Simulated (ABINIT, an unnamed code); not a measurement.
## How the form of the self-energy moves the gap of VCu3S4 (Sulvanite)

Wanted: the gap of VCu3S4 (Sulvanite) under several approximations, with cost.

Calculated with ABINIT 10.8.3; LDA and many-body steps on it, plane waves.

In doubt: a PseudoDojo file used here is known to give poor structures and forces, which bears on pressures, cells, forces and phonons.

## 1. Set-up

Symmetry: P-43m, No. 215, cubic system. Conventional cell: a = 5.391 Å, b = 5.391 Å, c = 5.391 Å, α = 90.00°, β = 90.00°, γ = 90.00°. V has 4 S at 2.21 Å nearest. Nearest to Cu lie 4 S at 2.30 Å. Nearest to S lie 1 V at 2.21 Å and 3 Cu at 2.30 Å. Farther neighbours and most contacts between anions are not listed.

The cell and positions come from the Crystallography Open Database and are kept as given unless a step says otherwise.

## 2. Empty states on the mesh, 2×2×2 mesh, 564 bands

This step: ABINIT 10.8.3; DFT, LDA, plane waves, norm-conserving pseudopotentials.

The sums over transitions need many empty states on a uniform mesh; this step solves for them.

run.abi

```
acell 3*1.0 Angstrom
rprim 
  5.391200000000 0.000000000000 0.000000000000
  0.000000000000 5.391200000000 0.000000000000
  0.000000000000 0.000000000000 5.391200000000
ntypat 3
znucl 23 29 16
natom 8
typat 1 2 2 2 3 3 3 3
xred 
  0.000000000000 0.000000000000 0.000000000000
  0.500000000000 0.000000000000 0.000000000000
  0.000000000000 0.500000000000 0.000000000000
  0.000000000000 0.000000000000 0.500000000000
  0.237200000000 0.237200000000 0.237200000000
  0.237200000000 0.762800000000 0.762800000000
  0.762800000000 0.762800000000 0.237200000000
  0.762800000000 0.237200000000 0.762800000000
pp_dirpath "pseudos"
pseudos "V.upf, Cu.upf, S.upf"
ecut 38
ngkpt 2 2 2
nshiftk 1
shiftk 0 0 0
kptopt 1
chksymbreak 0
iscf -2
irdden 1
istwfk *1
nband 564
nbdbuf 50
tolwfr 1e-09
nstep 60
prtvol 0
indata_prefix "in"
outdata_prefix "out"
tmpdata_prefix "tmp"
```

On the command line:

```sh
$ OMP_NUM_THREADS=1 mpirun -n 4 abinit run.abi > log
```

Numbers of over 12 decimals in the logs are rounded to 6 here.

Log:

```text
.Version 10.8.3 of ABINIT. v10.8.2 released Aug 2026.

 Symmetries : space group P-4 3 m (#215); Bravais cP (primitive cubic)
[... echo of the input left out ...]
== DATASET  1 ==================================================================
-   mpi_nproc: 4, omp_nthreads: 1 (-1 if OMP is not activated)

--- !DatasetInfo
iteration_state: {dtset: 1, }
dimensions: {natom: 8, nkpt: 4, mband: 564, nsppol: 1, nspinor: 1, nspden: 1, mpw: 11872, }
cutoff_energies: {ecut:  38.0, pawecutdg:  -1.0, }
[...]
4.46870    4.46870    4.46870    4.51725    4.51726    4.51729    4.52480    4.52484
   4.52494    4.54287    4.54301    4.55799    4.57008    4.57048    4.57362    4.58129
   4.58284    4.58982    4.59915    4.60420
 prteigrs : prtvol=0 or 1, do not print more k-points.

== END DATASET(S) ==============================================================
================================================================================

 -outvars: echo values of variables after computation  --------
            nband         564
             nkpt           4
          spgroup         215
 [... the other variables as echoed above ...]

 Calculation completed.
```

Elapsed: 8.1 min, on 4 MPI ranks of Arm Neoverse V2, shared host; peak memory 1.1 GiB; 33 min of CPU time.

Numbers from this step:

| Quantity | Value |
| --- | --- |
| gap | 0.9837 eV |
| k of the valence top | 0.5, 0.5, 0.5 |
| k of the conduction bottom | 0.5, 0, 0 |
| least direct gap | 1.388 eV |
| k points computed | 4 |
| lowest point of the top converged band, above the valence top | 109.9593 eV |

On this mesh the gap is 0.984 eV.

The density comes from a self-consistent run that is not shown.

## 3. Screening, 2×2×2 mesh, 237 bands, screening to 141.5 eV

The RPA dielectric matrix is built and inverted for each q.

This step: RPA screening on LDA, plane waves, norm-conserving pseudopotentials.

Changes to run.abi since step 2:

```diff
@@ -26,10 +26,11 @@
 chksymbreak 0
-iscf -2
-irdden 1
 istwfk *1
-nband 564
-nbdbuf 50
-tolwfr 1e-09
-nstep 60
-prtvol 0
+occopt 1
+irdwfk 1
+optdriver 3
+nband 237
+ecuteps 5.2
+inclvkb 2
+awtr 1
+symchi 1
 indata_prefix "in"
```

Log:

```text
.Version 10.8.3 of ABINIT. v10.8.2 released Aug 2026.

 Symmetries : space group P-4 3 m (#215); Bravais cP (primitive cubic)
[... echo of the input left out ...]
== DATASET  1 ==================================================================
-   mpi_nproc: 4, omp_nthreads: 1 (-1 if OMP is not activated)

--- !DatasetInfo
iteration_state: {dtset: 1, }
dimensions: {natom: 8, nkpt: 4, mband: 237, nsppol: 1, nspinor: 1, nspden: 1, mpw: 11872, }
cutoff_energies: {ecut:  38.0, pawecutdg:  -1.0, }
electrons: {nelect:   9.40000000E+01, charge:   0.00000000E+00, occopt:   1.00000000E+00, tsmear:   1.00000000E-02, }

 SCREENING: Calculation of the susceptibility and dielectric matrices

 Based on a program developped by R.W. Godby, V. Olevano, G. Onida, and L. Reining.
 Incorporated in ABINIT by V. Olevano, G.-M. Rignanese, and M. Torrent.
.Using double precision arithmetic ; gwpc =  8

[... cell and pseudopotentials left out ...]
--------------------------------------------------------------------------------

 ==== K-mesh for the wavefunctions ====
 Number of points in the irreducible wedge :     4
[... list of points left out ...]
 Together with 24 symmetry operations and time-reversal symmetry
 yields     8 points in the full Brillouin Zone.

 ==== Q-mesh for the screening function ====
 Number of points in the irreducible wedge :     4
[... list of points left out ...]
 Together with 24 symmetry operations and time-reversal symmetry
 yields     8 points in the full Brillouin Zone.

 setmesh: FFT mesh size selected  =    40x   40x   40
          total number of points  =        64000

 vcoul_init : cutoff-mode = AUXILIARY_FUNCTION
 q-points for optical limit:   1
     1)      0.000010    0.000020    0.000030

- screening: taking advantage of time-reversal symmetry
- Maximum band index for partially occupied states nbvw = 47
- Remaining bands to be divided among processors   nbcw = 190
- Number of bands treated by each node ~47

 Number of electrons calculated from density =   94.0000; Expected =   94.0000
 average of density, n =  0.088895
 r_s =    1.3900
 omega_plasma =   28.7603 [eV]

 calculating chi0 at frequencies [eV] :
  1    0.000000E+00    0.000000E+00
  2    0.000000E+00    2.876028E+01

--------------------------------------------------------------------------------
  q-point number  1        q = ( 0.000000, 0.000000, 0.000000) [r.l.u.]
--------------------------------------------------------------------------------
[... chi0 elements left out ...]
 For q-point:  0.000010 0.000020 0.000030
  dielectric constant =   7.7844
  dielectric constant without local fields =  10.0141

  Average fulfillment of the sum rule on Im[epsilon] for q-point    1 :     43.47  [%]
[... wings left out ...]
  q-point number  2        q = ( 0.500000, 0.000000, 0.000000) [r.l.u.]
--------------------------------------------------------------------------------
[... chi0 elements left out ...]
  Average fulfillment of the sum rule on Im[epsilon] for q-point    2 :     46.69  [%]

 [... 2 further q-points ...]
```

It took 2.7 min on 4 MPI ranks; peak memory 2.5 GiB; 11 min of CPU time.

Numbers from this step:

```
ε∞ with local fields, on this mesh, along the program's q direction : 7.784
the same without local fields                                       : 10.01
plasma frequency                                                    : 28.76 eV
plane waves in the screening matrix                                 : 619
```

Local fields lower ε∞ by 22 %. On a Γ-centred mesh this coarse the value itself is usually too large, while a short band sum pulls it down.

## 4. G0W0, Godby-Needs plasmon pole

The self-energy is evaluated for the states that the input lists, and the levels follow from it, in one-shot runs by the linearised quasiparticle equation.

This step: G0W0 on LDA, plane waves, norm-conserving pseudopotentials.

Changes to run.abi since step 3:

```diff
@@ -29,8 +29,21 @@
 irdwfk 1
-optdriver 3
+optdriver 4
 nband 237
+gwcalctyp 0
+ecutsigx 38
+symsigma 1
+nkptgw 4
+kptgw 
+  0.5000000000 0.5000000000 0.5000000000
+  0.5000000000 0.0000000000 0.0000000000
+  0.5000000000 0.5000000000 0.0000000000
+  0.0000000000 0.0000000000 0.0000000000
+bdgw 
+  45 49
+  46 49
+  45 49
+  45 49
 ecuteps 5.2
-inclvkb 2
-awtr 1
-symchi 1
+irdscr 1
+ppmodel 1
 indata_prefix "in"
```

Log:

```text
.Version 10.8.3 of ABINIT. v10.8.2 released Aug 2026.

 Symmetries : space group P-4 3 m (#215); Bravais cP (primitive cubic)
[... echo of the input left out ...]
== DATASET  1 ==================================================================
-   mpi_nproc: 4, omp_nthreads: 1 (-1 if OMP is not activated)

--- !DatasetInfo
iteration_state: {dtset: 1, }
dimensions: {natom: 8, nkpt: 4, mband: 237, nsppol: 1, nspinor: 1, nspden: 1, mpw: 11872, }
cutoff_energies: {ecut:  38.0, pawecutdg:  -1.0, }
electrons: {nelect:   9.40000000E+01, charge:   0.00000000E+00, occopt:   1.00000000E+00, tsmear:   1.00000000E-02, }

 SIGMA: Calculation of the GW corrections

 Based on a program developped by R.W. Godby, V. Olevano, G. Onida, and L. Reining.
 Incorporated in ABINIT by V. Olevano, G.-M. Rignanese, and M. Torrent.
.Using double precision arithmetic ; gwpc =  8

[... cell and pseudopotentials left out ...]
--------------------------------------------------------------------------------

 ==== K-mesh for the wavefunctions ====
 Number of points in the irreducible wedge :     4
[... list of points left out ...]
 Together with 24 symmetry operations and time-reversal symmetry
 yields     8 points in the full Brillouin Zone.

 ==== Q-mesh for screening function ====
 Number of points in the irreducible wedge :     4
[... list of points left out ...]
 Together with 24 symmetry operations and time-reversal symmetry
 yields     8 points in the full Brillouin Zone.

 vcoul_init : cutoff-mode = AUXILIARY_FUNCTION
 q-points for optical limit:   1
     1)      0.000010    0.000020    0.000030
 setmesh: FFT mesh size selected  =    60x   60x   60
          total number of points  =       216000

 Number of electrons calculated from density =   94.0000; Expected =   94.0000
 average of density, n =  0.088895
 r_s =    1.3900
 omega_plasma =   28.7603 [eV]

 === KS Band Gaps ===
  >>>> For spin  1
   Minimum direct gap =   1.3875 [eV], located at k-point      :   0.5000  0.5000  0.0000
   Fundamental gap    =   0.9836 [eV], Top of valence bands at :   0.5000  0.5000  0.5000
                                       Bottom of conduction at :   0.5000  0.0000  0.0000
 SIGMA fundamental parameters:
 PLASMON POLE MODEL  1
 number of plane-waves for SigmaX                11753
 number of plane-waves for SigmaC and W            619
 number of plane-waves for wavefunctions         11753
 number of bands                                   237
 number of independent spin polarizations            1
 number of spinorial components                      1
 number of k-points in IBZ                           4
 number of q-points in IBZ                           4
 number of symmetry operations                      24
 number of k-points in BZ                            8
 number of q-points in BZ                            8
 number of frequencies for dSigma/dE                 9
 frequency step for dSigma/dE [eV]                0.25
 number of omega for Sigma on real axis              0
 max omega for Sigma on real axis  [eV]           0.00
 zcut for avoiding poles [eV]                     0.10

 EPSILON^-1 parameters (SCR file):
 dimension of the eps^-1 matrix on file            619
 dimension of the eps^-1 matrix used               619
 number of plane-waves for wavefunctions         11753
 number of bands                                   237
 number of q-points in IBZ                           4
 number of frequencies                               2
 number of real frequencies                          1
 number of imag frequencies                          1

 matrix elements of self-energy operator (all in [eV])

 Perturbative Calculation

--- !SelfEnergy_ee
iteration_state: {dtset: 1, }
kpoint     : [   0.500,    0.500,    0.500, ]
spin       : 1
KS_gap     :    1.530
QP_gap     :    2.628
Delta_QP_KS:    1.098
data: !SigmaeeData |
     Band     E0 <VxcDFT>   SigX SigC(E0)      Z dSigC/dE  Sig(E)    E-E0       E
       45   4.198 -21.975 -26.325   4.266   0.751  -0.331 -22.038  -0.063   4.135
       46   4.198 -21.975 -26.325   4.266   0.751  -0.331 -22.038  -0.063   4.135
       47   4.198 -21.975 -26.325   4.266   0.751  -0.331 -22.038  -0.063   4.135
       48   5.728 -20.272 -15.030  -3.842   0.739  -0.353 -19.237   1.035   6.763
       49   5.728 -20.272 -15.030  -3.842   0.739  -0.353 -19.237   1.035   6.763

--- !SelfEnergy_ee
iteration_state: {dtset: 1, }
kpoint     : [   0.500,    0.000,    0.000, ]
spin       : 1
KS_gap     :    1.567
QP_gap     :    2.723
Delta_QP_KS:    1.156
data: !SigmaeeData |
     Band     E0 <VxcDFT>   SigX SigC(E0)      Z dSigC/dE  Sig(E)    E-E0       E
       46   3.615 -22.959 -27.618   4.676   0.743  -0.345 -22.947   0.012   3.627
[...]
--- !SelfEnergy_ee
iteration_state: {dtset: 1, }
kpoint     : [   0.500,    0.500,    0.000, ]
spin       : 1
KS_gap     :    1.387
QP_gap     :    2.765
Delta_QP_KS:    1.377
data: !SigmaeeData |
     Band     E0 <VxcDFT>   SigX SigC(E0)      Z dSigC/dE  Sig(E)    E-E0       E
[...]
--- !SelfEnergy_ee
iteration_state: {dtset: 1, }
kpoint     : [   0.000,    0.000,    0.000, ]
spin       : 1
KS_gap     :    1.741
QP_gap     :    2.789
Delta_QP_KS:    1.048
data: !SigmaeeData |
     Band     E0 <VxcDFT>   SigX SigC(E0)      Z dSigC/dE  Sig(E)    E-E0       E
[...]
47   3.563 -24.990 -29.071   4.457   0.734  -0.363 -24.714   0.276   3.839
       48   5.304 -23.037 -17.007  -4.210   0.728  -0.374 -21.712   1.324   6.628
       49   5.304 -23.037 -17.007  -4.210   0.728  -0.374 -21.712   1.324   6.628

 New Fermi energy :        1.814166E-01 Ha ,    4.936598E+00 eV

 === QP Band Gaps ===
  >>>> For spin  1
   Minimum direct gap =   2.6277 [eV], located at k-point      :   0.5000  0.5000  0.5000
   Fundamental gap    =   2.2144 [eV], Top of valence bands at :   0.5000  0.5000  0.5000
                                       Bottom of conduction at :   0.5000  0.0000  0.0000

== END DATASET(S) ==============================================================
================================================================================

 -outvars: echo values of variables after computation  --------
           etotal      0.0000000000E+00
            nband         237
             nkpt           4
          spgroup         215
 [... the other variables as echoed above ...]

 Calculation completed.
```

It took 87 s on 4 MPI ranks; peak memory 2 GiB.

Numbers from this step:

```yaml
g0w0_gap_on_the_mesh: 2.215 eV
starting_gap_on_the_mesh: 0.9837 eV
k_of_the_valence_top: 0.5, 0.5, 0.5
k_of_the_conduction_bottom: 0.5, 0, 0
z_at_the_valence_top: 0.751
z_at_the_conduction_bottom: 0.74
least_direct_g0w0_gap_on_the_computed_points: 2.628 eV
```

The gap on the mesh goes from 0.98 eV to 2.21 eV, a correction of +1.23 eV.

## 5. G0W0, Hybertsen-Louie plasmon pole

Changes to run.abi since step 4:

```diff
@@ -47,3 +47,3 @@
 irdscr 1
-ppmodel 1
+ppmodel 2
 indata_prefix "in"
```

Log:

```text
.Version 10.8.3 of ABINIT. v10.8.2 released Aug 2026.

 Symmetries : space group P-4 3 m (#215); Bravais cP (primitive cubic)
[... echo of the input left out ...]
== DATASET  1 ==================================================================
-   mpi_nproc: 4, omp_nthreads: 1 (-1 if OMP is not activated)

--- !DatasetInfo
iteration_state: {dtset: 1, }
dimensions: {natom: 8, nkpt: 4, mband: 237, nsppol: 1, nspinor: 1, nspden: 1, mpw: 11872, }
cutoff_energies: {ecut:  38.0, pawecutdg:  -1.0, }
electrons: {nelect:   9.40000000E+01, charge:   0.00000000E+00, occopt:   1.00000000E+00, tsmear:   1.00000000E-02, }

 SIGMA: Calculation of the GW corrections

 Based on a program developped by R.W. Godby, V. Olevano, G. Onida, and L. Reining.
 Incorporated in ABINIT by V. Olevano, G.-M. Rignanese, and M. Torrent.
.Using double precision arithmetic ; gwpc =  8

[... cell and pseudopotentials left out ...]
--------------------------------------------------------------------------------

 ==== K-mesh for the wavefunctions ====
 Number of points in the irreducible wedge :     4
[... list of points left out ...]
 Together with 24 symmetry operations and time-reversal symmetry
 yields     8 points in the full Brillouin Zone.

 ==== Q-mesh for screening function ====
 Number of points in the irreducible wedge :     4
[... list of points left out ...]
 Together with 24 symmetry operations and time-reversal symmetry
 yields     8 points in the full Brillouin Zone.

 vcoul_init : cutoff-mode = AUXILIARY_FUNCTION
 q-points for optical limit:   1
     1)      0.000010    0.000020    0.000030
 setmesh: FFT mesh size selected  =    60x   60x   60
          total number of points  =       216000

 Number of electrons calculated from density =   94.0000; Expected =   94.0000
[...]
45   4.198 -21.975 -26.325   3.755   0.845  -0.183 -22.477  -0.503   3.696
       46   4.198 -21.975 -26.325   3.755   0.845  -0.183 -22.477  -0.503   3.696
       47   4.198 -21.975 -26.325   3.755   0.845  -0.183 -22.477  -0.503   3.696
[...]
--- !SelfEnergy_ee
iteration_state: {dtset: 1, }
kpoint     : [   0.500,    0.000,    0.000, ]
spin       : 1
KS_gap     :    1.567
QP_gap     :    3.396
Delta_QP_KS:    1.829
data: !SigmaeeData |
     Band     E0 <VxcDFT>   SigX SigC(E0)      Z dSigC/dE  Sig(E)    E-E0       E
[...]
--- !SelfEnergy_ee
iteration_state: {dtset: 1, }
kpoint     : [   0.500,    0.500,    0.000, ]
spin       : 1
KS_gap     :    1.387
QP_gap     :    3.600
Delta_QP_KS:    2.212
data: !SigmaeeData |
     Band     E0 <VxcDFT>   SigX SigC(E0)      Z dSigC/dE  Sig(E)    E-E0       E
[...]
--- !SelfEnergy_ee
iteration_state: {dtset: 1, }
kpoint     : [   0.000,    0.000,    0.000, ]
spin       : 1
KS_gap     :    1.741
QP_gap     :    3.481
Delta_QP_KS:    1.740
data: !SigmaeeData |
     Band     E0 <VxcDFT>   SigX SigC(E0)      Z dSigC/dE  Sig(E)    E-E0       E
[...]
48   5.304 -23.037 -17.007  -3.971   0.837  -0.195 -21.314   1.723   7.027
       49   5.304 -23.037 -17.007  -3.971   0.837  -0.195 -21.314   1.723   7.027

 New Fermi energy :        1.733437E-01 Ha ,    4.716922E+00 eV

 === QP Band Gaps ===
  >>>> For spin  1
   Minimum direct gap =   3.2542 [eV], located at k-point      :   0.5000  0.5000  0.5000
   Fundamental gap    =   2.8851 [eV], Top of valence bands at :   0.5000  0.5000  0.5000
                                       Bottom of conduction at :   0.5000  0.0000  0.0000

== END DATASET(S) ==============================================================
================================================================================

 -outvars: echo values of variables after computation  --------
           etotal      0.0000000000E+00
            nband         237
             nkpt           4
          spgroup         215
 [... the other variables as echoed above ...]

 Calculation completed.
```

Elapsed: 83 s, on 4 MPI ranks; peak memory 2 GiB.

Numbers from this step:

```
G0W0 gap on the mesh                         : 2.885 eV
starting gap on the mesh                     : 0.9837 eV
k of the valence top                         : 0.5, 0.5, 0.5
k of the conduction bottom                   : 0.5, 0, 0
Z at the valence top                         : 0.845
Z at the conduction bottom                   : 0.841
least direct G0W0 gap on the computed points : 3.254 eV
```

Against G0W0 in ABINIT (2×2×2 mesh, 237 bands, screening to 141.5 eV, Godby-Needs plasmon pole), the gap moves by +0.670 eV.

(Part 1 of 2 ends here.)

[Paths, hosts, dates, memory and timing lines, banners, echoed tables and standing remarks are left out of the program output.]

[Logs are printed without paths, hosts, clocks, repeated set-up lines and the standing remarks that a program may print on its own settings, such as how far it seeks lower states.]

[Runs of the session that timed out or met a known fault of the program may be left out.]

[Hosts, paths, dates, database ids (printed as entryN), source tags and the programs' standing remarks are cut or masked in the printed files.]

[G0W0 gaps are taken among the corrected bands and points alone; a level outside them can change the order at an edge.]

[Where the unnamed code stands beside ABINIT at settings called matched, ABINIT's density can come from a denser mesh and the files from another edition; pairs whose starting gaps differed by over 0.03 eV were left out, so agreement reads better than it is.]
